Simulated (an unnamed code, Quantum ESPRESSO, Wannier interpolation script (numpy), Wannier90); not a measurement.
# 2H MoSe2 monolayer: intrinsic spin Hall effect, part 2 of 3

Wanted: a Wannier model of 2H MoSe2 monolayer with spin–orbit coupling and its spin Hall conductivity.

Quantum ESPRESSO and Wannier90; PBE, plane waves, spinors with spin–orbit coupling; Wannier interpolation.

So far. Step 4 (The state with spin–orbit coupling): The run, held to time reversal, converged; its Fermi energy lies at 2.28 eV on this program's zero.

### Step 8. Subspace and localisation

Level of this step: PBE plane-wave DFT on spinors with spin-orbit coupling, PseudoDojo norm-conserving fully relativistic potentials; Wannier functions (Wannier90).

Wannier90 first disentangles the subspace, then fixes the gauge.

Input file w.win:

```
num_wann = 28
num_bands = 94
exclude_bands = 1-28
dis_win_max = 23.34
dis_froz_max = 6.04
dis_num_iter = 200
dis_conv_tol = 1e-7
dis_mix_ratio = 0.8
num_iter = 200
conv_tol = 1e-6
conv_window = 4
num_print_cycles = 50
guiding_centres = true
spinors = true
spn_formatted = true
write_u_matrices = true
begin projections
f=0.000000,-0.000000,0.500000:s;d
f=0.333333,0.666667,0.600822:s;p
f=0.333333,0.666667,0.399178:s;p
end projections
begin unit_cell_cart
ang
 3.31937627 -0.00000000 0.00000000
 -1.65968813 2.87466417 0.00000000
 0.00000000 0.00000000 16.55000000
end unit_cell_cart
begin atoms_frac
Mo 0.00000000 -0.00000000 0.50000000
Se 0.33333333 0.66666667 0.60082221
Se 0.33333333 0.66666667 0.39917779
end atoms_frac
mp_grid = 5 5 1
begin kpoints
 0.0000000000 0.0000000000 0.0000000000
 0.0000000000 0.2000000000 0.0000000000
 0.0000000000 0.4000000000 0.0000000000
 ... (the rest of the uniform mesh)
end kpoints
```

The run is started by

```sh
$ OMP_NUM_THREADS=1 mpirun -n 4 wannier90.x w > wannier90.out
```

The program printed:

```text
[excerpt: banners, tables of k-points and intermediate centres left out]
                                    SYSTEM
                                    ------
                              Lattice Vectors (Ang)
                    a_1     3.319376  -0.000000   0.000000
                    a_2    -1.659688   2.874664   0.000000
                    a_3     0.000000   0.000000  16.550000
                   Unit Cell Volume:     157.92162  (Ang^3)
                        Reciprocal-Space Vectors (Ang^-1)
                    b_1     1.892881   1.092856  -0.000000
                    b_2     0.000000   2.185711  -0.000000
                    b_3    -0.000000  -0.000000   0.379649
 *----------------------------------------------------------------------------*
 |   Site       Fractional Coordinate          Cartesian Coordinate (Ang)     |
 +----------------------------------------------------------------------------+
 | mo   1   0.00000   0.00000   0.50000   |    0.00000   0.00000   8.27500    |
 | se   1   0.33333   0.66667   0.60082   |   -0.00000   1.91644   9.94361    |
 | se   2   0.33333   0.66667   0.39918   |   -0.00000   1.91644   6.60639    |
 *----------------------------------------------------------------------------*
                                ------------
[... cut ...]
  WF centre and spread   10  (  0.002793,  0.095663,  8.274999 )     1.27522531
  WF centre and spread   11  ( -0.027345, -0.058677, -8.275000 )     1.28040623
  WF centre and spread   12  ( -0.027328, -0.058679,  8.274999 )     1.28039365
  WF centre and spread   13  ( -0.421222,  2.168286, -6.796075 )     1.34232064
  WF centre and spread   14  ( -0.421221,  2.168268, -6.796089 )     1.34232425
  WF centre and spread   15  ( -0.012497,  1.949708, -6.063041 )     1.40675559
  WF centre and spread   16  ( -0.012516,  1.949717, -6.063044 )     1.40675712
  WF centre and spread   17  (  0.445500,  2.134251, -6.763747 )     1.35252022
  WF centre and spread   18  (  0.445505,  2.134256, -6.763741 )     1.35251219
  WF centre and spread   19  ( -0.006046,  1.409143, -6.729076 )     1.35128530
  WF centre and spread   20  ( -0.006037,  1.409141, -6.729064 )     1.35128763
  WF centre and spread   21  ( -0.421220,  2.168285,  6.796079 )     1.34232073
  WF centre and spread   22  ( -0.421224,  2.168273,  6.796080 )     1.34232453
  WF centre and spread   23  ( -0.012503,  1.949708,  6.063042 )     1.40675699
  WF centre and spread   24  ( -0.012506,  1.949711,  6.063042 )     1.40675415
  WF centre and spread   25  (  0.445502,  2.134252,  6.763742 )     1.35251962
  WF centre and spread   26  (  0.445502,  2.134257,  6.763748 )     1.35251321
  WF centre and spread   27  ( -0.006043,  1.409143,  6.729076 )     1.35128505
  WF centre and spread   28  ( -0.006042,  1.409143,  6.729071 )     1.35128865
  Sum of centres and spreads (  0.206247, 30.538499,  0.000010 )    52.90924023
         Spreads (Ang^2)       Omega I      =    32.802454030
        ================       Omega D      =    14.208965491
                               Omega OD     =     5.897820804
    Final Spread (Ang^2)       Omega Total  =    52.909240325
 Writing checkpoint file w.chk... done
 *---------------------------------------------------------------------------*
 |                               PLOTTING                                    |
 *---------------------------------------------------------------------------*
 *===========================================================================*
 *===========================================================================*
 All done: wannier90 exiting
```

Wannier90's subspace iteration was stopped at its cap, which is common practice; the check of the interpolation is the first test of the model.

Numbers from this step:

```yaml
gauge_invariant_spread: 32.80 Å²
diagonal_spread: 14.21 Å²
off_diagonal_spread: 5.898 Å²
total_spread: 52.91 Å²
```

### Step 9. Check of the interpolation

Before any sum the model is held against the path.

Input file w.win:

```
(the same file with)
geninterp = true
```

The run is started by

```sh
$ OMP_NUM_THREADS=1 postw90.x w > geninterp.out
```

The program printed:

```text
[excerpt: banners, tables of k-points and intermediate centres left out]
                                    SYSTEM
                                    ------
                              Lattice Vectors (Ang)
                    a_1     3.319376  -0.000000   0.000000
                    a_2    -1.659688   2.874664   0.000000
                    a_3     0.000000   0.000000  16.550000
                   Unit Cell Volume:     157.92162  (Ang^3)
                        Reciprocal-Space Vectors (Ang^-1)
                    b_1     1.892881   1.092856  -0.000000
                    b_2     0.000000   2.185711  -0.000000
                    b_3    -0.000000  -0.000000   0.379649
 *----------------------------------------------------------------------------*
 |   Site       Fractional Coordinate          Cartesian Coordinate (Ang)     |
 +----------------------------------------------------------------------------+
 | mo   1   0.00000   0.00000   0.50000   |    0.00000   0.00000   8.27500    |
 | se   1   0.33333   0.66667   0.60082   |   -0.00000   1.91644   9.94361    |
 | se   2   0.33333   0.66667   0.39918   |   -0.00000   1.91644   6.60639    |
 *----------------------------------------------------------------------------*
 *-------------------------------- POSTW90 -----------------------------------*
 |  Number of Wannier Functions               :                28             |
 |  Number of electrons per state             :                 1             |
 |  Scissor shift applied to conduction bands :             0.000             |
 |  Number of valence bands                   :       not defined             |
 |  Fermi energy (eV)                         :             0.000             |
 |  Output verbosity (1=low, 5=high)          :                 1             |
[... cut ...]
 *----------------------------------------------------------------------------*
 *----------------------------------------------------------------------------*
 *------------------------Generic Band Interpolation--------------------------*
 |  Compute Properties at given k-points      :                 T             |
 |  Calculate band gradients                  :                 F             |
 |  Write data into a single file             :                 T             |
 *----------------------------------------------------------------------------*
 *---------------------------------- K-MESH ----------------------------------*
 +----------------------------------------------------------------------------+
 |                    Distance to Nearest-Neighbour Shells                    |
 |                    ------------------------------------                    |
 |          Shell             Distance (Ang^-1)          Multiplicity         |
 |          -----             -----------------          ------------         |
 +----------------------------------------------------------------------------+
 | The b-vectors are chosen automatically                                     |
 | The following shells are used:                       1,  2                 |
 +----------------------------------------------------------------------------+
 |                        Shell   # Nearest-Neighbours                        |
 |                        -----   --------------------                        |
 |                          1               2                                 |
 |                          2               6                                 |
 +----------------------------------------------------------------------------+
 | Completeness relation is fully satisfied [Eq. (B1), PRB 56, 12847 (1997)]  |
 +----------------------------------------------------------------------------+
 |                  b_k Vectors (Ang^-1) and Weights (Ang^2)                  |
 |                  ----------------------------------------                  |
 |            No.         b_k(x)      b_k(y)      b_k(z)        w_b           |
 |            ---        --------------------------------     --------        |
 +----------------------------------------------------------------------------+
 |                           b_k Directions (Ang^-1)                          |
 |                           -----------------------                          |
 |            No.           x           y           z                         |
 |            ---        --------------------------------                     |
 +----------------------------------------------------------------------------+
 Reading restart information from file w.chk :
 written on   at 23:13:10 ... done
 *---------------------------------------------------------------------------*
 |                      Generic Band Interpolation routines                  |
 *---------------------------------------------------------------------------*
 |                                All done.                                  |
 *---------------------------------------------------------------------------*
 *===========================================================================*
 *===========================================================================*
 All done: postw90 exiting
```

Wannier model against the run's bands. The electronic bands at the labelled points (eV, zero at the Fermi level; # counts the bands kept):

| point | #11 | #12 | #13 | #14 | #15 | #16 | #17 | #18 |
| --- | --- | --- | --- | --- | --- | --- | --- | --- |
| Γ | -1.84 | -1.84 | -1.01 | -1.01 | 1.92 | 1.92 | 2.18 | 2.18 |
| halfway | -2.07 | -2.07 | -1.63 | -1.62 | 0.97 | 0.98 | 1.47 | 1.47 |
| M | -1.65 | -1.65 | -1.39 | -1.39 | 1.03 | 1.03 | 1.56 | 1.56 |
| halfway | -2.65 | -2.62 | -1.19 | -1.02 | 0.95 | 0.96 | 1.81 | 1.95 |
| K | -2.88 | -2.80 | 0.43 | 0.45 | 1.72 | 1.73 | 1.93 | 2.01 |
| halfway | -1.88 | -1.70 | -1.57 | -1.48 | 0.73 | 0.74 | 1.44 | 1.46 |
| Γ | -1.84 | -1.84 | -1.01 | -1.01 | 1.92 | 1.92 | 2.18 | 2.18 |

The same for DFT:

| point | #11 | #12 | #13 | #14 | #15 | #16 | #17 | #18 |
| --- | --- | --- | --- | --- | --- | --- | --- | --- |
| Γ | -1.84 | -1.84 | -1.01 | -1.01 | 1.92 | 1.92 | 2.18 | 2.18 |
| M | -1.51 | -1.51 | -1.40 | -1.40 | 1.08 | 1.08 | 1.51 | 1.51 |
| K | -2.88 | -2.86 | -0.87 | -0.68 | 0.66 | 0.68 | 1.81 | 1.82 |
| Γ | -1.84 | -1.84 | -1.01 | -1.01 | 1.92 | 1.92 | 2.18 | 2.18 |

Numbers from this step:

| Quantity | Value |
| --- | --- |
| miss along the path near the Fermi energy, r.m.s. | 0.1597 eV |
| miss along the path near the Fermi energy, largest | 1.301 eV |

(Continued in part 3 of 3.)

[Logs and program files are shortened in this print: banners, set-up blocks, solver, clock and traceback lines can be left out without a mark of their own.]

[Logs are printed without paths, hosts, clocks, repeated set-up lines and the standing remarks that a program may print on its own settings, such as how far it seeks lower states.]

[Hosts, paths, dates, database ids (printed as entryN), source tags and the programs' standing remarks are cut or masked in the printed files.]

[Where a cell is said to come from a database of computed structures, the database is the Materials Project.]

[Lattice constants of own cells that a recipe calls measured were typed without a cited source.]

[This study's Quantum ESPRESSO runs used version 7.5.]
